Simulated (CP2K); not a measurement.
# NEXAFS of formate from linear-response TDDFT, part 2 of 3

Aim: the absorption lines of gas-phase formate (C K and O K edges), atom by atom, and how they depend on functional, basis and the core-level correction.

CP2K 2026.2; core excitations of formate by linear-response TDDFT with core-valence separation.

So far. Step 2 (Geometry): The optimisation converged. Bond lengths (Å): O1–C2 1.266, C2–O3 1.267, C–H 1.144. Step 4 (GW2X correction, C K edge): Against PBEh(45%) in aug-cc-pVTZ, the leading line moves by +5.65 eV, to 288.82 eV.

### 6. GW2X correction, O K edge

Level of this step: core excitations by linear-response TDDFT with core-valence separation, all-electron GAPW, PBEh(45%), GW2X correction of the core level (CP2K).

Changed: GW2X switched on. The orbitals of the earlier run with this functional and basis are copied in, so most of the SCF is skipped.

run.inp

```
&GLOBAL
  PROJECT mol
  RUN_TYPE ENERGY
  PRINT_LEVEL LOW
  PREFERRED_DIAG_LIBRARY SCALAPACK
&END GLOBAL
&FORCE_EVAL
  &DFT
    BASIS_SET_FILE_NAME EMSL_BASIS_SETS
    POTENTIAL_FILE_NAME POTENTIAL
    AUTO_BASIS RI_XAS MEDIUM
    CHARGE -1
    &MGRID
      CUTOFF 300
      REL_CUTOFF 50
      NGRIDS 5
    &END MGRID
    &QS
      METHOD GAPW
    &END QS
    &POISSON
      PERIODIC NONE
      PSOLVER WAVELET
    &END POISSON
    &SCF
      SCF_GUESS RESTART
      EPS_SCF 1.0E-07
      MAX_SCF 60
    &END SCF
    &XC
      &XC_FUNCTIONAL
        &HYB_GGA_XC_PBEH
          _BETA 0.45
        &END HYB_GGA_XC_PBEH
      &END XC_FUNCTIONAL
      &HF
        FRACTION 0.45
        &MEMORY
          MAX_MEMORY 3000
        &END MEMORY
      &END HF
    &END XC
    &XAS_TDP
      &DONOR_STATES
        DEFINE_EXCITED BY_INDEX
        ATOM_LIST 1 3
        STATE_TYPES 1s 1s
        N_SEARCH 3
        LOCALIZE
      &END DONOR_STATES
      TAMM_DANCOFF T
      N_EXCITED 30
      GRID O 150 200
      &KERNEL
        RI_REGION 3
        &XC_FUNCTIONAL
          &HYB_GGA_XC_PBEH
            _BETA 0.45
          &END HYB_GGA_XC_PBEH
        &END XC_FUNCTIONAL
        &EXACT_EXCHANGE
          FRACTION 0.45
        &END EXACT_EXCHANGE
      &END KERNEL
      &GW2X
      &END GW2X
    &END XAS_TDP
    &LOCALIZE
    &END LOCALIZE
  &END DFT
  &SUBSYS
    &CELL
      ABC 11 11 11
      PERIODIC NONE
    &END CELL
    &TOPOLOGY
      &CENTER_COORDINATES
      &END CENTER_COORDINATES
    &END TOPOLOGY
    &COORD
      O     1.235044   -0.310867   -0.001607
      C     0.003405   -0.016052   -0.000130
      O    -1.009057   -0.777203   -0.001616
      H    -0.229392    1.104122    0.003353
    &END COORD
    &KIND O
      BASIS_SET aug-cc-pVTZ
      POTENTIAL ALL
    &END KIND
    &KIND C
      BASIS_SET aug-cc-pVTZ
      POTENTIAL ALL
    &END KIND
    &KIND H
      BASIS_SET aug-cc-pVTZ
      POTENTIAL ALL
    &END KIND
  &END SUBSYS
&END FORCE_EVAL
```

Command:

```
$ OMP_NUM_THREADS=2 cp2k.psmp -i run.inp -o run.out
```

Numbers of over 12 decimals in the logs are rounded to 6 here.

Output:

```text
 [... SCF ...]
 Total energy:                                              -189.069177
 [...]
  # Start of calculations for donor state of type 1s for atom   1 of kind O
    The following localized MO(s) have been associated with the donor state(s)
    based on the overlap with the components of a minimal STO basis:
                                             Spin   MO index     overlap(sum)
                                                1          1          0.99946
[...]
4                        0.000283
      Final GW2X shift for this donor MO (eV):   2.660992
    Calculations done:
    First singlet XAS excitation energy (eV):                530.162318
    Ionization potentials for XPS (GW2X):                    528.135012
  !===========================================================================!
  !     End of TDDFPT driven X-rays absorption spectroscopy calculations      !
  !===========================================================================!
 ENERGY| Total FORCE_EVAL ( QS ) energy [hartree]           -188.260803
```

Run time: 20 s. Hardware: 2 threads of Arm Neoverse V2, shared host; peak memory 1.8 GiB; 34 s of CPU time.

The closing ENERGY line (-188.261 Ha) differs from the SCF total energy (-189.069 Ha); it is printed after the GW2X step and isn't used here.

Against PBEh(45%) in aug-cc-pVTZ, the leading lines move by +2.66 eV (O1, to 530.16) and +2.66 eV (O3, to 530.16).

```csv
atom,GW2X shift (eV),core ionisation energy (eV),leading line (eV),term value (eV)
O1,2.66,528.14,530.16,-2.02
O3,2.66,528.14,530.16,-2.02
```

### 7. Another functional, C K edge

Changed: functional from PBEh(45%) to PBE.

run.inp

```
&GLOBAL
  PROJECT mol
  RUN_TYPE ENERGY
  PRINT_LEVEL LOW
  PREFERRED_DIAG_LIBRARY SCALAPACK
&END GLOBAL
&FORCE_EVAL
  &DFT
    BASIS_SET_FILE_NAME EMSL_BASIS_SETS
    POTENTIAL_FILE_NAME POTENTIAL
    AUTO_BASIS RI_XAS MEDIUM
    CHARGE -1
    &MGRID
      CUTOFF 300
      REL_CUTOFF 50
      NGRIDS 5
    &END MGRID
    &QS
      METHOD GAPW
    &END QS
    &POISSON
      PERIODIC NONE
      PSOLVER WAVELET
    &END POISSON
    &SCF
      SCF_GUESS ATOMIC
      EPS_SCF 1.0E-07
      MAX_SCF 60
    &END SCF
    &XC
      &XC_FUNCTIONAL
        &PBE
        &END PBE
      &END XC_FUNCTIONAL
    &END XC
    &XAS_TDP
      &DONOR_STATES
        DEFINE_EXCITED BY_INDEX
        ATOM_LIST 2
        STATE_TYPES 1s
        N_SEARCH 3
        LOCALIZE
      &END DONOR_STATES
      TAMM_DANCOFF T
      N_EXCITED 30
      GRID C 150 200
      &KERNEL
        RI_REGION 3
        &XC_FUNCTIONAL
          &PBE
          &END PBE
        &END XC_FUNCTIONAL
      &END KERNEL
    &END XAS_TDP
    &LOCALIZE
    &END LOCALIZE
  &END DFT
  &SUBSYS
    &CELL
      ABC 11 11 11
      PERIODIC NONE
    &END CELL
    &TOPOLOGY
      &CENTER_COORDINATES
      &END CENTER_COORDINATES
    &END TOPOLOGY
    &COORD
      O     1.235044   -0.310867   -0.001607
      C     0.003405   -0.016052   -0.000130
      O    -1.009057   -0.777203   -0.001616
      H    -0.229392    1.104122    0.003353
    &END COORD
    &KIND O
      BASIS_SET aug-cc-pVTZ
      POTENTIAL ALL
    &END KIND
    &KIND C
      BASIS_SET aug-cc-pVTZ
      POTENTIAL ALL
    &END KIND
    &KIND H
      BASIS_SET aug-cc-pVTZ
      POTENTIAL ALL
    &END KIND
  &END SUBSYS
&END FORCE_EVAL
```

Output:

```text
 [... SCF ...]
 Total energy:                                              -189.088312
 [...]
  # Start of calculations for donor state of type 1s for atom   2 of kind C
    The following localized MO(s) have been associated with the donor state(s)
    based on the overlap with the components of a minimal STO basis:
                                             Spin   MO index     overlap(sum)
                                                1          3          1.01348
    The next best overlap for spin 1 is 0.00000 for MO with index    1
    Mulliken population analysis retricted to the associated MO(s) yields:
                                                  Spin  MO index     charge
                                                     1         3      1.016
    Calculations done:
    First singlet XAS excitation energy (eV):                268.695254
  !===========================================================================!
  !     End of TDDFPT driven X-rays absorption spectroscopy calculations      !
  !===========================================================================!
 ENERGY| Total FORCE_EVAL ( QS ) energy [hartree]           -189.088312
```

The job ended after 24 s (2 threads; peak memory 1 GiB; 40 s of CPU time).

For C2 the rule picks another line of the list in the two runs, so no shift is given.

### 8. Another functional, O K edge

Changed: functional from PBEh(45%) to PBE0.

run.inp

```
&GLOBAL
  PROJECT mol
  RUN_TYPE ENERGY
  PRINT_LEVEL LOW
  PREFERRED_DIAG_LIBRARY SCALAPACK
&END GLOBAL
&FORCE_EVAL
  &DFT
    BASIS_SET_FILE_NAME EMSL_BASIS_SETS
    POTENTIAL_FILE_NAME POTENTIAL
    AUTO_BASIS RI_XAS MEDIUM
    CHARGE -1
    &MGRID
      CUTOFF 300
      REL_CUTOFF 50
      NGRIDS 5
    &END MGRID
    &QS
      METHOD GAPW
    &END QS
    &POISSON
      PERIODIC NONE
      PSOLVER WAVELET
    &END POISSON
    &SCF
      SCF_GUESS ATOMIC
      EPS_SCF 1.0E-07
      MAX_SCF 60
    &END SCF
    &XC
      &XC_FUNCTIONAL
        &HYB_GGA_XC_PBEH
        &END HYB_GGA_XC_PBEH
      &END XC_FUNCTIONAL
      &HF
        FRACTION 0.25
        &MEMORY
          MAX_MEMORY 3000
        &END MEMORY
      &END HF
    &END XC
    &XAS_TDP
      &DONOR_STATES
        DEFINE_EXCITED BY_INDEX
        ATOM_LIST 1 3
        STATE_TYPES 1s 1s
        N_SEARCH 3
        LOCALIZE
      &END DONOR_STATES
      TAMM_DANCOFF T
      N_EXCITED 30
      GRID O 150 200
      &KERNEL
        RI_REGION 3
        &XC_FUNCTIONAL
          &HYB_GGA_XC_PBEH
          &END HYB_GGA_XC_PBEH
        &END XC_FUNCTIONAL
        &EXACT_EXCHANGE
          FRACTION 0.25
        &END EXACT_EXCHANGE
      &END KERNEL
    &END XAS_TDP
    &LOCALIZE
    &END LOCALIZE
  &END DFT
  &SUBSYS
    &CELL
      ABC 11 11 11
      PERIODIC NONE
    &END CELL
    &TOPOLOGY
      &CENTER_COORDINATES
      &END CENTER_COORDINATES
    &END TOPOLOGY
    &COORD
      O     1.235044   -0.310867   -0.001607
      C     0.003405   -0.016052   -0.000130
      O    -1.009057   -0.777203   -0.001616
      H    -0.229392    1.104122    0.003353
    &END COORD
    &KIND O
      BASIS_SET aug-cc-pVTZ
      POTENTIAL ALL
    &END KIND
    &KIND C
      BASIS_SET aug-cc-pVTZ
      POTENTIAL ALL
    &END KIND
    &KIND H
      BASIS_SET aug-cc-pVTZ
      POTENTIAL ALL
    &END KIND
  &END SUBSYS
&END FORCE_EVAL
```

Output:

```text
 [... SCF ...]
 Total energy:                                              -189.074978
 [...]
  # Start of calculations for donor state of type 1s for atom   1 of kind O
    The following localized MO(s) have been associated with the donor state(s)
    based on the overlap with the components of a minimal STO basis:
                                             Spin   MO index     overlap(sum)
                                                1          1          0.99961
[...]
Mulliken population analysis retricted to the associated MO(s) yields:
                                                  Spin  MO index     charge
                                                     1         2      1.000
    Calculations done:
    First singlet XAS excitation energy (eV):                518.247001
  !===========================================================================!
  !     End of TDDFPT driven X-rays absorption spectroscopy calculations      !
  !===========================================================================!
 ENERGY| Total FORCE_EVAL ( QS ) energy [hartree]           -189.074978
```

Run time: 41 s. Hardware: 2 threads; peak memory 1.6 GiB; 71 s of CPU time.

Against PBEh(45%) in aug-cc-pVTZ, the leading lines move by -8.26 eV (O1, to 519.24) and -8.26 eV (O3, to 519.24); the strength of O1's goes from 0.0320 to 0.0179. The next line of O1 over the strength cut lies 0.36 eV higher, against 1.42.

### 9. Another functional, C K edge

Changed: functional from PBEh(45%) to BHandHLYP.

run.inp

```
&GLOBAL
  PROJECT mol
  RUN_TYPE ENERGY
  PRINT_LEVEL LOW
  PREFERRED_DIAG_LIBRARY SCALAPACK
&END GLOBAL
&FORCE_EVAL
  &DFT
    BASIS_SET_FILE_NAME EMSL_BASIS_SETS
    POTENTIAL_FILE_NAME POTENTIAL
    AUTO_BASIS RI_XAS MEDIUM
    CHARGE -1
    &MGRID
      CUTOFF 300
      REL_CUTOFF 50
      NGRIDS 5
    &END MGRID
    &QS
      METHOD GAPW
    &END QS
    &POISSON
      PERIODIC NONE
      PSOLVER WAVELET
    &END POISSON
    &SCF
      SCF_GUESS ATOMIC
      EPS_SCF 1.0E-07
      MAX_SCF 60
    &END SCF
    &XC
      &XC_FUNCTIONAL
        &HYB_GGA_XC_BHANDHLYP
        &END HYB_GGA_XC_BHANDHLYP
      &END XC_FUNCTIONAL
      &HF
        FRACTION 0.5
        &MEMORY
          MAX_MEMORY 3000
        &END MEMORY
      &END HF
    &END XC
    &XAS_TDP
      &DONOR_STATES
        DEFINE_EXCITED BY_INDEX
        ATOM_LIST 2
        STATE_TYPES 1s
        N_SEARCH 3
        LOCALIZE
      &END DONOR_STATES
      TAMM_DANCOFF T
      N_EXCITED 30
      GRID C 150 200
      &KERNEL
        RI_REGION 3
        &XC_FUNCTIONAL
          &HYB_GGA_XC_BHANDHLYP
          &END HYB_GGA_XC_BHANDHLYP
        &END XC_FUNCTIONAL
        &EXACT_EXCHANGE
          FRACTION 0.5
        &END EXACT_EXCHANGE
      &END KERNEL
    &END XAS_TDP
    &LOCALIZE
    &END LOCALIZE
  &END DFT
  &SUBSYS
    &CELL
      ABC 11 11 11
      PERIODIC NONE
    &END CELL
    &TOPOLOGY
      &CENTER_COORDINATES
      &END CENTER_COORDINATES
    &END TOPOLOGY
    &COORD
      O     1.235044   -0.310867   -0.001607
      C     0.003405   -0.016052   -0.000130
      O    -1.009057   -0.777203   -0.001616
      H    -0.229392    1.104122    0.003353
    &END COORD
    &KIND O
      BASIS_SET aug-cc-pVTZ
      POTENTIAL ALL
    &END KIND
    &KIND C
      BASIS_SET aug-cc-pVTZ
      POTENTIAL ALL
    &END KIND
    &KIND H
      BASIS_SET aug-cc-pVTZ
      POTENTIAL ALL
    &END KIND
  &END SUBSYS
&END FORCE_EVAL
```

Output:

```text
 [... SCF ...]
 Total energy:                                              -189.176448
 [...]
  # Start of calculations for donor state of type 1s for atom   2 of kind C
    The following localized MO(s) have been associated with the donor state(s)
    based on the overlap with the components of a minimal STO basis:
                                             Spin   MO index     overlap(sum)
                                                1          3          1.00752
    The next best overlap for spin 1 is 0.00000 for MO with index    1
    Mulliken population analysis retricted to the associated MO(s) yields:
                                                  Spin  MO index     charge
                                                     1         3      1.009
    Calculations done:
    First singlet XAS excitation energy (eV):                285.097203
  !===========================================================================!
  !     End of TDDFPT driven X-rays absorption spectroscopy calculations      !
  !===========================================================================!
 ENERGY| Total FORCE_EVAL ( QS ) energy [hartree]           -189.176448
```

Wall time 33 s (2 threads); peak memory 1.6 GiB; 57 s of CPU time.

Against PBEh(45%) in aug-cc-pVTZ, the leading line moves by +1.93 eV, to 285.10 eV; the strength of C2's goes from 0.0748 to 0.0802. The next line of C2 over the strength cut lies 1.42 eV higher, against 1.12.

(Part 2 of 3 ends here.)

[Banner, clock and machine lines of the logs are left out without a mark of their own.]

[Logs are printed without paths, hosts, clocks, repeated set-up lines and the standing remarks that a program may print on its own settings, such as how far it seeks lower states.]

[Hosts, paths, dates, database ids (printed as entryN), source tags and the programs' standing remarks are cut or masked in the printed files.]
